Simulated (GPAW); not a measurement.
# zinc-blende (GaP)₁₋ₓ(InP)ₓ at x = 0.25: the P K absorption edge, part 3 of 3

Aim: the P K edge in zinc-blende (GaP)₁₋ₓ(InP)ₓ at x = 0.25, one member of a composition series.

GPAW 26.7.0; X-ray absorption from dipole matrix elements to empty bands, plane-wave PAW LDA.

So far. Step 5 (Spectrum with XCH, P atom 2): Main maxima below 24 eV (height): 1.6 eV (1.64), 3.8 eV (2.24), 6.7 eV (1.53) and 13.5 eV (0.97). A K edge sees empty p states on the absorber. Step 5 (Spectrum with XCH, P atom 2): The total-energy difference is 2147.15 eV. One term is added: -15.84 eV, since the hole is spin-paired here and a spin-polarised one costs that much less in the free atom (computed apart). The photon energy is then 2131.31 eV.

### 7. Spectrum with XCH, Ga atom 3

The holes are 7.9 Å apart. The excited electron is kept in the cell, where it fills the lowest empty states and screens the hole. After the field has converged, empty bands are computed with the density fixed and the dipole matrix elements are summed.

The absorber has 1 P at 2.35 Å, 2 P at 2.38 Å and 1 P at 2.41 Å (distorted tetrahedral).

xas.py reads:

```python
import numpy as np
from ase import Atoms
from ase.parallel import parprint, paropen
from gpaw import GPAW, PW, FermiDirac, Mixer, MixerDif, setup_paths
from gpaw.test import gen
setup_paths.insert(0, '.')
gen('Ga', name='fch1s', xcname='LDA', corehole=(1, 0, 1), write_xml=True)
from gpaw.mpi import world
world.barrier()

atoms = Atoms('GaPGaPInPGaPGaPGaPGaPInP',
    cell=[[0, 5.5555, 5.5555],
     [5.5555, 0, 5.5555],
     [5.5555, 5.5555, 0]],
    scaled_positions=[[0.9995628, 0.9988151, 0.0005159],
     [0.1297065, 0.1106353, 0.1289548],
     [0.0012999, 0.9995397, 0.4991482],
     [0.1248176, 0.1251189, 0.6253351],
     [0.0001265, 0.4990682, 0.0002178],
     [0.1289777, 0.6284746, 0.1301419],
     [0.9992046, 0.5003809, 0.5003498],
     [0.1159221, 0.6341813, 0.6152209],
     [0.4999396, 0.9986381, 0.9993627],
     [0.6245262, 0.1237773, 0.1252081],
     [0.5000947, 0.0012986, 0.5003879],
     [0.6307702, 0.1120436, 0.6290664],
     [0.4992109, 0.4990163, 0.0009814],
     [0.6152344, 0.6332178, 0.116214],
     [0.5007581, 0.5006422, 0.5011382],
     [0.6289295, 0.6308015, 0.6307794]],
    pbc=True)
atoms.calc = calc = GPAW(legacy_gpaw=True, mode=PW(400, force_complex_dtype=True), xc='LDA', setups={2: 'fch1s'},
    kpts={'size': (3, 3, 3), 'gamma': True}, occupations=FermiDirac(0.04),
    charge=-1, mixer=Mixer(0.1, 5, 50), maxiter=150,
    convergence={'density': 0.0001, 'eigenstates': 1e-6}, txt='scf.txt')
energy = atoms.get_potential_energy() + calc.get_reference_energy()
ef = calc.get_fermi_level()
out = dict(energy=energy, fermi=ef, forces=atoms.get_forces().tolist())
parprint(f'all-electron energy {energy:.4f} eV, Fermi level {ef:.4f} eV')
ev = np.array([[calc.get_eigenvalues(k, s) for k in range(len(calc.get_ibz_k_points()))] for s in range(calc.get_number_of_spins())])
out['homo'], out['lumo'], out['counts'] = ev[ev < ef].max(), ev[ev > ef].min(), sorted(set((ev < ef).sum((0, 2)).tolist()))
out['filled'] = (ev[:, 0] < ef).sum(1).tolist()

from ase.units import Ha
from gpaw.xas import dipole_matrix_elements
nb = int(calc.get_number_of_electrons() / 2) + 176
top, nb = nb, nb + 8 + nb // 12
nscf = calc.fixed_density(kpts={'size': (4, 4, 4), 'gamma': True}, nbands=nb,
    convergence={'bands': top, 'eigenstates': 5e-3}, maxiter=60, txt='nscf.txt')
cell = atoms.cell.array
ops = [cell.T @ U.T @ np.linalg.inv(cell.T) for U in nscf.wfs.kd.symmetry.op_scc]
filled = [42]  # bands filled in the ground state, by spin
E = np.arange(-6, 30, 0.1)
fwhm = np.interp(E, [4, 25], [1.82, 3.5])
Y, X, zero, highest = 0, 0, 1e9, 1e9
for spin in range(nscf.get_number_of_spins()):
    wfs = nscf.wfs
    mine = wfs.bd.get_slice()  # this rank's bands
    A = dipole_matrix_elements(wfs.setups[2])
    eps = np.zeros((wfs.kd.nibzkpts, nb))
    d = np.zeros((3, A.shape[1], wfs.kd.nibzkpts, nb), complex)
    for kpt in wfs.kpt_u:
        if kpt.s == spin and 2 in kpt.P_ani:
            eps[kpt.k, mine] = kpt.eps_n * Ha
            d[:, :, kpt.k, mine] = (kpt.weight * wfs.nspins / 2) ** 0.5 * np.inner(A, kpt.P_ani[2])
    world.sum(eps)
    world.sum(d)
    T = np.einsum('amkn,bmkn->abkn', d, d.conj()).real
    T = sum(np.einsum('ai,ijkn,bj->abkn', R, T, R) for R in ops) / len(ops)
    empty = np.ones_like(eps, bool) & (np.arange(nb) >= filled[spin])
    zero, highest = min(zero, eps[empty].min()), min(highest, eps[:, top - 1].min())
    lines = [(eps, T, empty)] if spin == 0 else lines + [(eps, T, empty)]
for eps, T, empty in lines:
    f = np.einsum('aakn->akn', T).reshape(3, -1)
    x = eps.ravel() - zero
    w = np.interp(x, E, fwhm) / 2.35482
    g = np.exp(-0.5 * ((E[:, None] - x) / w) ** 2) / (w * (2 * np.pi) ** 0.5)
    Y = Y + (f * empty.ravel()) @ g.T
    X = X + (f * ~empty.ravel()) @ g.T
out.update(E=E.round(2).tolist(), xas=Y.tolist(), xes=X.tolist(), zero=zero, valid=highest - zero, nk=len(eps), nb=nb)
for i in range(0, len(E), 10):
    parprint(f'{E[i]:7.2f}', *(f'{v:10.3e}' for v in Y[:, i]))
import json
with paropen('out.json', 'w') as f:
    json.dump(out, f)
```

The run is started by

```console
$ OMP_NUM_THREADS=1 mpirun -n 4 gpaw python xas.py
```

Numbers of over 12 decimals in the logs are rounded to 6 here.

The program printed:

```text
Input parameters:
  charge: -1
  convergence: {density: 0.0001,
                eigenstates: 1e-06}
  kpts: {gamma: True,
         size: (3, 3, 3)}
  maxiter: 150
  mixer: {backend: pulay,
          beta: 0.1,
          method: separate,
          nmaxold: 5,
          weight: 50}
  mode: {ecut: 400.0,
         force_complex_dtype: True,
         name: pw}
  occupations: {fixmagmom: False,
[...]
*p    :     0.576803
*d    :     0.000000
--------------------------------

Diagonalizing with gridspacing h=0.050

state   all-electron     PAW
-------------------------------
4s:      -0.729245    -0.729478
4p:      -0.423197    -0.423398
*d:                   -0.111370
*f:                   -0.021469
-------------------------------
all-electron energy -700397.5699 eV, Fermi level 6.0953 eV
[...]
28.00  1.465e-07  1.526e-07  1.470e-07
  29.00  1.351e-07  1.393e-07  1.360e-07
[key lines of the parts left out:]
Converged after 16 iterations.
Dipole moment: (-25.657928, -24.314405, -25.642446) |e|*Ang
Free energy:    -89.376254
Fermi level: 6.09525
```

The job ended after 5.4 min (4 MPI ranks of Arm Neoverse V2, shared host; peak memory 0.72 GiB; 21 min of CPU time).

The Ga K spectrum, Ga atom 3, excited-electron core hole (neutral cell) (energy from the bottom of the conduction band, which holds the excited electron; intensity scaled to a mean of 1 over the first 20 eV):

```
E (eV)  isotropic  ε ∥ x  ε ∥ y
  -2.0       0.00   0.00   0.00
  -1.5       0.00   0.00   0.00
  -1.0       0.01   0.01   0.01
  -0.5       0.04   0.04   0.05
   0.0       0.12   0.11   0.15
   0.5       0.29   0.26   0.34
   1.0       0.51   0.47   0.60
   1.5       0.77   0.72   0.86
   2.0       1.01   0.97   1.08
   2.5       1.22   1.20   1.26
   3.0       1.44   1.43   1.44
   3.5       1.66   1.67   1.64
   4.0       1.77   1.79   1.73
   4.5       1.66   1.68   1.62
   5.0       1.40   1.43   1.36
   5.5       1.14   1.16   1.11
   6.0       0.97   0.98   0.95
   6.5       0.92   0.93   0.91
   7.0       0.94   0.95   0.93
   7.5       0.96   0.96   0.96
   8.0       0.95   0.95   0.95
   8.5       0.93   0.93   0.92
   9.0       0.93   0.94   0.91
   9.5       0.98   0.99   0.96
  10.0       1.06   1.07   1.03
  10.5       1.12   1.13   1.10
  11.0       1.14   1.14   1.13
  11.5       1.12   1.11   1.13
  12.0       1.07   1.06   1.09
  12.5       1.03   1.02   1.05
  13.0       1.01   1.01   1.03
  13.5       1.00   1.00   1.01
  14.0       0.99   0.98   0.99
  14.5       0.96   0.96   0.96
  15.0       0.92   0.92   0.92
  15.5       0.90   0.90   0.89
  16.0       0.89   0.90   0.88
  16.5       0.89   0.90   0.87
  17.0       0.88   0.90   0.86
  17.5       0.86   0.87   0.84
  18.0       0.81   0.82   0.80
  18.5       0.77   0.78   0.75
  19.0       0.74   0.75   0.72
  19.5       0.73   0.74   0.72
  20.0       0.74   0.75   0.73
  20.5       0.76   0.77   0.76
  21.0       0.78   0.79   0.78
  21.5       0.80   0.80   0.79
  22.0       0.79   0.80   0.79
  22.5       0.78   0.79   0.78
  23.0       0.77   0.77   0.77
  23.5       0.77   0.77   0.77
  24.0       0.77   0.77   0.78
  24.5       0.79   0.79   0.80
  25.0       0.82   0.82   0.83
  25.5       0.86   0.85   0.87
  26.0       0.89   0.89   0.91
  26.5       0.92   0.91   0.94
```

Main maxima below 26 eV (height): 4.0 eV (1.77) and 11.0 eV (1.14). 

The energy difference (zero at 10381 eV) isn't read as a photon energy: for so heavy an absorber the terms left out (the hole's spin, the functional's error) amount to tens of eV or more.

### 8. What came out

```
absorber and edge                               : P K, atom 2 of the ground-state input (counted from 1)
surroundings                                    : 3 Ga at 2.38 Å and 1 In at 2.49 Å (distorted tetrahedral)
highest intensity below 16 eV                   : 3.8 eV above the zero, height 2.24
photon energy of the zero, with the added terms : 2131.3 eV (raw 2147.2 eV; LDA puts this hole about 8 eV below PBE, itself good to a few eV)
```

What this shows: The P K edge of atom 2, with 3 Ga at 2.38 Å and 1 In at 2.49 Å (distorted tetrahedral), has its highest intensity of the first 16 eV at 3.8 eV above the zero, near 2135 eV in photon energy (LDA puts this hole about 8 eV below PBE, itself good to a few eV), 2.2 times the mean level of the first 20 eV (Gaussian full width 0.9 eV up to 4 eV, rising linearly to 3.5 eV at 25 eV). The mesh is coarse (0.24 Å⁻¹ between points), so small maxima may be mesh ripples. Lifetime broadening is put in by hand, and intensities beyond about 20 eV depend on it and on the partial waves; weight that the partial waves miss at high energy is lost.

[Banner, clock and machine lines of the logs are left out without a mark of their own.]

[Logs are printed without paths, hosts, clocks, repeated set-up lines and the standing remarks that a program may print on its own settings, such as how far it seeks lower states.]

[Hosts, paths, dates, database ids (printed as entryN), source tags and the programs' standing remarks are cut or masked in the printed files.]

[Lists of maxima count a maximum above −3 eV only where it reaches 4 % of the highest in the window and stands out from its surroundings by 2 % of it (1.5 % where it reaches 55 %); shoulders and weaker maxima are passed over, and of the rest the first, up to two pre-edge ones and the few strongest are named.]
